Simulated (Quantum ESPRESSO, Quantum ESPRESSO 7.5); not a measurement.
# 1T-HfS2, 2 layers, AA stacking: a series in the field along the normal

Aim: how the results for 1T-HfS2, 2 layers, AA stacking change with the field along the normal.

Main program and level: Quantum ESPRESSO 7.5; plane-wave DFT, PBE, GBRV ultrasoft pseudopotentials (geometry by pw.x at PBE-D3(BJ), GBRV ultrasoft).

### 1. The starting structure

The cell holds 6 atoms: 4 S and 2 Hf. Cell: a = 3.640 Å, b = 3.640 Å, c = 26.624 Å, α = 90.0°, β = 90.0°, γ = 120.0°. It derives from HfS2. Vacuum lies along c.

Structure file:

```cif
data_structure
_symmetry_space_group_name_H-M 'P 1'
_symmetry_Int_Tables_number 1
_cell_length_a 3.6400
_cell_length_b 3.6400
_cell_length_c 26.6243
_cell_angle_alpha 90.000
_cell_angle_beta 90.000
_cell_angle_gamma 120.000
_cell_volume 305.50
loop_
_atom_site_label
_atom_site_type_symbol
_atom_site_fract_x
_atom_site_fract_y
_atom_site_fract_z
_atom_site_occupancy
S1 S 0.66667 0.33333 0.31926 1
Hf2 Hf 0.00000 0.00000 0.37958 1
S3 S 0.33333 0.66667 0.43990 1
S4 S 0.66667 0.33333 0.56010 1
Hf5 Hf 0.00000 0.00000 0.62042 1
S6 S 0.33333 0.66667 0.68074 1
```

Set-up: Cell and atoms are relaxed without a field with a D3(BJ) correction and then held. Sawtooth field with dipole correction, 17 Å of vacuum in the starting cell, Fermi-Dirac smearing of 0.002 Ry; bands along a path at each field.

Members -0.05, 0.1, -0.1, 0.2, -0.2, 0.3 and -0.3 took the same steps and show in the table alone.

### 2. Variable-cell relaxation of the reference

What the set-up leaves free in this member is relaxed.

File ref.relax.in:

```
&control
  prefix = 'ref.relax'
  outdir = './out'
  pseudo_dir = './pseudo'
  nstep = 80
  forc_conv_thr = 0.0004
  calculation = 'vc-relax'
  etot_conv_thr = 1e-06
/
&system
  ibrav = 0
  nat = 6
  ntyp = 2
  ecutwfc = 50
  ecutrho = 250
  vdw_corr = 'grimme-d3'
  dftd3_version = 4
  occupations = 'smearing'
  smearing = 'fd'
  degauss = 0.004
/
&electrons
  conv_thr = 1e-09
  mixing_beta = 0.4
  electron_maxstep = 120
  mixing_mode = 'plain'
/
&ions
/
&cell
  cell_dofree = '2Dxy'
  press_conv_thr = 0.3
/
ATOMIC_SPECIES
  S   32.0600  s_pbe_v1.4.uspp.F.UPF
  Hf  178.4900  hf_pbe_v1.uspp.F.UPF
CELL_PARAMETERS angstrom
  3.64000000000000 0.00000000000000 0.00000000000000
  -1.82000000000000 3.15233246977536 0.00000000000000
  0.00000000000000 0.00000000000000 26.62431838148349
ATOMIC_POSITIONS crystal
  S   0.666666666700 0.333333333300 0.319256999492
  Hf  0.000000000000 0.000000000000 0.379580782147
  S   0.333333333300 0.666666666700 0.439904564801
  S   0.666666666700 0.333333333300 0.560095435199
  Hf  0.000000000000 0.000000000000 0.620419217853
  S   0.333333333300 0.666666666700 0.680743000508
K_POINTS automatic
  12 12 1 0 0 0
```

Started as:

```sh
$ OMP_NUM_THREADS=1 mpirun -n 4 pw.x -nk 4 -in ref.relax.in > ref.relax.out
```

The log of the run:

```text
Program PWSCF v.7.5 starts
[citation notice left out]

     Parallel version (MPI & OpenMP), running on       4 processor cores
     Number of MPI processes:                 4
     Threads/MPI process:                     1

     MPI processes distributed on     1 nodes
[...]
Current dimensions of program PWSCF are:
     Max number of different atomic species (ntypx) = 10
     Max number of k-points (npk) =  40000
     Max angular momentum in pseudopotentials (lmaxx) =  4
     Message from routine setup:
     using ibrav=0 with symmetry is DISCOURAGED, use correct ibrav instead

     K-points division:     npool     =       4
     Subspace diagonalization in iterative solution of the eigenvalue problem:
     a serial algorithm will be used

     G-vector sticks info
     --------------------
     sticks:   dense  smooth     PW     G-vecs:    dense   smooth      PW
     Sum         817     649    199               137677    98627   15873

     Using Slab Decomposition

     bravais-lattice index     =            0
     lattice parameter (alat)  =       6.8786  a.u.
     unit-cell volume          =    2061.6194 (a.u.)^3
     number of atoms/cell      =            6
     number of atomic types    =            2
     number of electrons       =        48.00
     number of Kohn-Sham states=           29
     kinetic-energy cutoff     =      50.0000  Ry
     charge density cutoff     =     250.0000  Ry
     scf convergence threshold =      1.0E-09
     mixing beta               =       0.4000
     number of iterations used =            8  plain     mixing
     energy convergence thresh.=      1.0E-06
     force convergence thresh. =      4.0E-04
     press convergence thresh. =      3.0E-01
     Exchange-correlation= SLA  PW   PBE  PBE
                           (   1   4   3   4   0   0   0)
     nstep                     =           80

     celldm(1)=   6.878603  celldm(2)=   0.000000  celldm(3)=   0.000000
     celldm(4)=   0.000000  celldm(5)=   0.000000  celldm(6)=   0.000000

     crystal axes: (cart. coord. in units of alat)
               a(1) = (   1.000000   0.000000   0.000000 )
               a(2) = (  -0.500000   0.866025   0.000000 )
               a(3) = (   0.000000   0.000000   7.314373 )

     reciprocal axes: (cart. coord. in units 2 pi/alat)
               b(1) = (  1.000000  0.577350 -0.000000 )
               b(2) = (  0.000000  1.154701  0.000000 )
               b(3) = (  0.000000 -0.000000  0.136717 )

     PseudoPot. # 1 for S  read from file:
     ./pseudo/s_pbe_v1.4.uspp.F.UPF
     Pseudo is Ultrasoft + core correction, Zval =  6.0
     Generated by new atomic code, or converted to UPF format
     Using radial grid of  907 points,  6 beta functions with:
                l(1) =   0
                l(2) =   0
                l(3) =   1
                l(4) =   1
                l(5) =   2
                l(6) =   2
     Q(r) pseudized with  8 coefficients,  rinner =    1.300   1.300   1.300
                                                       1.300   1.300

     PseudoPot. # 2 for Hf read from file:
     ./pseudo/hf_pbe_v1.uspp.F.UPF
     Pseudo is Ultrasoft + core correction, Zval = 12.0
     Generated by new atomic code, or converted to UPF format
     Using radial grid of  921 points,  8 beta functions with:
                l(1) =   0
                l(2) =   0
                l(3) =   0
                l(4) =   1
                l(5) =   1
                l(6) =   2
                l(7) =   2
                l(8) =   3
     Q(r) pseudized with  6 coefficients,  rinner =    1.200   1.200   1.200
                                                       1.200   1.200   1.200
                                                       1.200

     atomic species   valence    mass     pseudopotential
     S                 6.00    32.06000     S ( 1.00)
     Hf               12.00   178.49000     Hf( 1.00)

     12 Sym. Ops., with inversion, found

   Cartesian axes

     site n.     atom                  positions (alat units)
         1        S      tau(   1) = (   0.5000000   0.2886751   2.3351648  )
         2        Hf     tau(   2) = (   0.0000000   0.0000000   2.7763955  )
         3        S      tau(   3) = (  -0.0000000   0.5773503   3.2176262  )
         4        S      tau(   4) = (   0.5000000   0.2886751   4.0967470  )
         5        Hf     tau(   5) = (   0.0000000   0.0000000   4.5379777  )
         6        S      tau(   6) = (  -0.0000000   0.5773503   4.9792083  )

     --------------------------------------------
     DFT-D3 Dispersion Correction (3-body terms):
     --------------------------------------------
       Reference C6 values for interpolation:

         atom   Coordination number   C6
         S          0.000           268.01
         S          0.995           261.99
         S          1.990           251.62
         Hf         0.000          2882.48
         Hf         1.925          1560.77
         Hf         3.884           841.95

       Values used:

         atom   Coordination number  R0_AB[au]  C6      C8
         S          3.061            3.128    251.62  12327.26
         Hf         8.960            4.011    841.95 170130.07
         S          3.099            3.128    251.62  12327.26
         S          3.099            3.128    251.62  12327.26
         Hf         8.960            4.011    841.95 170130.07
         S          3.061            3.128    251.62  12327.26

         Molecular C6 ( Ry / a.u.^6 ) =     14721.22

     number of k points=    19  Fermi-Dirac smearing, width (Ry)=  0.0040
                       cart. coord. in units 2pi/alat
        k(    1) = (   0.0000000   0.0000000   0.0000000), wk =   0.0138889
        k(    2) = (   0.0000000   0.0962250   0.0000000), wk =   0.0833333
        k(    3) = (   0.0000000   0.1924501   0.0000000), wk =   0.0833333
        k(    4) = (   0.0000000   0.2886751   0.0000000), wk =   0.0833333
        k(    5) = (   0.0000000   0.3849002   0.0000000), wk =   0.0833333
        k(    6) = (   0.0000000   0.4811252   0.0000000), wk =   0.0833333
        k(    7) = (   0.0000000  -0.5773503   0.0000000), wk =   0.0416667
        k(    8) = (   0.0833333   0.1443376   0.0000000), wk =   0.0833333
        k(    9) = (   0.0833333   0.2405626   0.0000000), wk =   0.1666667
        k(   10) = (   0.0833333   0.3367877   0.0000000), wk =   0.1666667
[...]
k(   19) = (   0.3333333   0.5773503   0.0000000), wk =   0.0277778

     Dense  grid:   137677 G-vectors     FFT dimensions: (  36,  36, 256)

[...]
atom    3 type  1   force =    -0.00000000   -0.00000000   -0.05013229
     atom    4 type  1   force =    -0.00000000   -0.00000000    0.05013229
     atom    5 type  2   force =    -0.00000000   -0.00000000   -0.00151542
     atom    6 type  1   force =    -0.00000000    0.00000000   -0.05239318

     Total force =     0.102573     Total SCF correction =     0.000039

     Computing stress (Cartesian axis) and pressure

     negative rho (up, down):  2.344E-01 0.000E+00
          total   stress  (Ry/bohr**3)                   (kbar)     P=      -29.87
  -0.00014636   0.00000000   0.00000000          -21.53        0.00        0.00
   0.00000000  -0.00014636   0.00000000            0.00      -21.53        0.00
   0.00000000   0.00000000  -0.00031638            0.00        0.00      -46.54

     Energy error            =      2.0E-02 Ry
     Gradient error          =      5.2E-02 Ry/Bohr
     Cell gradient error     =      2.2E+01 kbar

     number of scf cycles    =   2
     number of bfgs steps    =   1

     enthalpy           old  =    -415.0920616960 Ry
     enthalpy           new  =    -415.1122067398 Ry

     CASE: enthalpy          _new < enthalpy          _old

     new trust radius        =       0.0761512922 bohr
     new conv_thr            =       0.0000000010 Ry

     new unit-cell volume =   2018.53654 a.u.^3 (   299.11626 Ang^3 )
     density =      2.69369 g/cm^3

CELL_PARAMETERS (angstrom)
   3.601765573   0.000000000   0.000000000
  -1.800882786   3.119220485   0.000000000
   0.000000000   0.000000000  26.624318381

ATOMIC_POSITIONS (crystal)
S                0.6666666667        0.3333333333        0.3221465249
Hf              -0.0000000000       -0.0000000000        0.3796543841
S                0.3333333333        0.6666666667        0.4371230256
S                0.6666666667        0.3333333333        0.5628769744
Hf              -0.0000000000       -0.0000000000        0.6203456159
S                0.3333333333        0.6666666667        0.6778534751

[...]
NEW-OLD atomic charge density approx. for the potential
     New effective cutoffs (rho, wfc):  255.27   51.06

     Check: negative core charge=   -0.000005

     negative rho (up, down):  2.345E-01 0.000E+00

     total cpu time spent up to now is      141.1 secs

     per-process dynamical memory:   184.6 Mb

     Self-consistent Calculation

     iteration #  1     ecut=    50.00 Ry     beta= 0.40
     Davidson diagonalization with overlap
     ethr =  1.00E-06,  avg # of iterations =  9.7

     negative rho (up, down):  2.345E-01 0.000E+00

     total cpu time spent up to now is      151.3 secs

     total energy              =    -415.12545195 Ry
     estimated scf accuracy    <       0.00402390 Ry

[...]
iteration # 12     ecut=    50.00 Ry     beta= 0.40
[...]
negative rho (up, down):  2.344E-01 0.000E+00

[...]
End of self-consistent calculation

[...]
the Fermi energy is     0.2741 ev

!    total energy              =    -415.12693007 Ry
     estimated scf accuracy    <          9.2E-12 Ry
     smearing contrib. (-TS)   =      -0.00000099 Ry
     internal energy E=F+TS    =    -415.12692908 Ry

     The total energy is F=E-TS. E is the sum of the following terms:
     one-electron contribution =   -1979.05151333 Ry
     hartree contribution      =     992.00835551 Ry
     xc contribution           =    -185.16153873 Ry
     ewald contribution        =     757.19071929 Ry
     DFT-D3 Dispersion         =      -0.11295183 Ry

     convergence has been achieved in  12 iterations

     negative rho (up, down):  2.344E-01 0.000E+00

     Forces acting on atoms (cartesian axes, Ry/au):

     atom    1 type  1   force =     0.00000000   -0.00000000    0.03262237
     atom    2 type  2   force =    -0.00000000   -0.00000000    0.00141743
     atom    3 type  1   force =     0.00000000   -0.00000000   -0.02988467
     atom    4 type  1   force =    -0.00000000   -0.00000000    0.02988467
     atom    5 type  2   force =     0.00000000    0.00000000   -0.00141743
     atom    6 type  1   force =    -0.00000000    0.00000000   -0.03262237

     Total force =     0.062599     Total SCF correction =     0.000007

     Computing stress (Cartesian axis) and pressure

     negative rho (up, down):  2.344E-01 0.000E+00
          total   stress  (Ry/bohr**3)                   (kbar)     P=      -16.67
  -0.00007030  -0.00000000   0.00000000          -10.34       -0.00        0.00
  -0.00000000  -0.00007030   0.00000000           -0.00      -10.34        0.00
   0.00000000   0.00000000  -0.00019933            0.00        0.00      -29.32

     Energy error            =      1.5E-02 Ry
     Gradient error          =      3.3E-02 Ry/Bohr
     Cell gradient error     =      1.0E+01 kbar

     number of scf cycles    =   3
     number of bfgs steps    =   2

     enthalpy           old  =    -415.1122067398 Ry
     enthalpy           new  =    -415.1269300717 Ry

     CASE: enthalpy          _new < enthalpy          _old

     new trust radius        =       0.1136811596 bohr
     new conv_thr            =       0.0000000008 Ry

     new unit-cell volume =   1991.59785 a.u.^3 (   295.12435 Ang^3 )
     density =      2.73013 g/cm^3

CELL_PARAMETERS (angstrom)
   3.577650884   0.000000000   0.000000000
  -1.788825442   3.098336552   0.000000000
   0.000000000   0.000000000  26.624318381

ATOMIC_POSITIONS (crystal)
S                0.6666666667        0.3333333333        0.3244060186
Hf              -0.0000000000       -0.0000000000        0.3797424438
S                0.3333333333        0.6666666667        0.4350248960
S                0.6666666667        0.3333333333        0.5649751040
Hf              -0.0000000000       -0.0000000000        0.6202575562
S                0.3333333333        0.6666666667        0.6755939814

[...]
NEW-OLD atomic charge density approx. for the potential
     New effective cutoffs (rho, wfc):  258.70   51.75

     Check: negative core charge=   -0.000004

     negative rho (up, down):  2.346E-01 0.000E+00

     total cpu time spent up to now is      207.2 secs

     per-process dynamical memory:   184.6 Mb

[...]
!    total energy              =    -415.13409790 Ry
[...]
Total force =     0.003719     Total SCF correction =     0.000028
[...]
number of bfgs steps    =   3
[...]
new trust radius        =       0.0145724911 bohr
[...]
!    total energy              =    -415.13437972 Ry
[...]
Total force =     0.006041     Total SCF correction =     0.000020
[...]
number of bfgs steps    =   4
[...]
new trust radius        =       0.0262789353 bohr
[...]
!    total energy              =    -415.13475473 Ry
[...]
Total force =     0.008991     Total SCF correction =     0.000028
[...]
number of bfgs steps    =   5
[...]
new trust radius        =       0.0289068288 bohr
[...]
!    total energy              =    -415.13774391 Ry
[...]
Total force =     0.017985     Total SCF correction =     0.000036
[...]
number of bfgs steps    =  18
[...]
new trust radius        =       0.0633480032 bohr
[...]
!    total energy              =    -415.13801457 Ry
[...]
Total force =     0.014912     Total SCF correction =     0.000004
[...]
number of bfgs steps    =  19
[...]
new trust radius        =       0.0431881869 bohr
[...]
Self-consistent Calculation

     iteration #  1     ecut=    50.00 Ry     beta= 0.40
[...]
n
[key lines of the parts left out:]
the Fermi energy is     0.2713 ev
convergence has been achieved in  14 iterations
```

Run time: 29 min. Hardware: 4 MPI ranks of Arm Neoverse V1, shared host; peak memory 1.6 GiB.

The steps of the relaxation (22 of 25):

```
step  energy less that of the first step (eV)  largest force (eV/Å)  volume (Å³)
   1                                   0.0000                1.7799       305.50
   2                                  -0.2741                1.3471       302.32
   3                                  -0.4744                0.8388       299.12
   4                                  -0.5719                0.0534       295.12
   6                                  -0.5809                0.1424       297.83
   7                                  -0.5855                0.1307       299.76
   8                                  -0.5885                0.0688       301.71
   9                                  -0.5890                0.0367       301.89
  10                                  -0.5894                0.0606       301.83
  11                                  -0.5898                0.0805       301.74
  12                                  -0.5907                0.1009       301.64
  14                                  -0.5940                0.1485       301.40
  15                                  -0.5971                0.1775       301.23
  16                                  -0.6018                0.2062       300.99
  17                                  -0.6086                0.2395       300.74
  18                                  -0.6169                0.2631       300.50
  19                                  -0.6215                0.2322       300.33
  20                                  -0.6252                0.1998       300.65
  22                                  -0.6312                0.0110       301.55
  23                                  -0.6313                0.0023       301.59
  24                                  -0.6313                0.0011       301.58
  25                                  -0.6325                0.0013       301.58
```

```
cell as run  before  after  change
      a (Å)   3.640  3.617  -0.6 %
      b (Å)   3.640  3.617  -0.6 %
```

The atoms that moved most (Å, along periodic axes as changes of fractional coordinates times the final cell, across vacuum about the mean position):

```
atom     dx     dy      dz  length
  S6  0.000  0.000  -0.456   0.456
  S1  0.000  0.000   0.456   0.456
 Hf2  0.000  0.000   0.304   0.304
 Hf5  0.000  0.000  -0.304   0.304
  S4  0.000  0.000  -0.148   0.148
  S3  0.000  0.000   0.148   0.148
```

The relaxed structure:

```cif
data_structure
_symmetry_space_group_name_H-M 'P 1'
_symmetry_Int_Tables_number 1
_cell_length_a 3.6166
_cell_length_b 3.6166
_cell_length_c 26.6243
_cell_angle_alpha 90.000
_cell_angle_beta 90.000
_cell_angle_gamma 120.000
_cell_volume 301.58
loop_
_atom_site_label
_atom_site_type_symbol
_atom_site_fract_x
_atom_site_fract_y
_atom_site_fract_z
_atom_site_occupancy
S1 S 0.66667 0.33333 0.33637 1
Hf2 Hf 0.00000 0.00000 0.39098 1
S3 S 0.33333 0.66667 0.44547 1
S4 S 0.66667 0.33333 0.55453 1
Hf5 Hf 0.00000 0.00000 0.60902 1
S6 S 0.33333 0.66667 0.66363 1
```

 The last row is no step: it is a fresh SCF in the final cell with a new plane-wave basis, -1 meV from the row before.

This step gave:

- free energy: -5648.2477 eV
- Fermi energy: 0.2457 eV

(Continued in part 2 of 4.)

[Logs are printed without paths, hosts, clocks, repeated set-up lines and the standing remarks that a program may print on its own settings, such as how far it seeks lower states.]

[Hosts, paths, dates, database ids (printed as entryN), source tags and the programs' standing remarks are cut or masked in the printed files.]

[Maps of the electrostatic potential energy from the unnamed code leave out the sawtooth potential of an applied field or a dipole correction, so their vacuum need not be flat; planar profiles and work functions include it.]
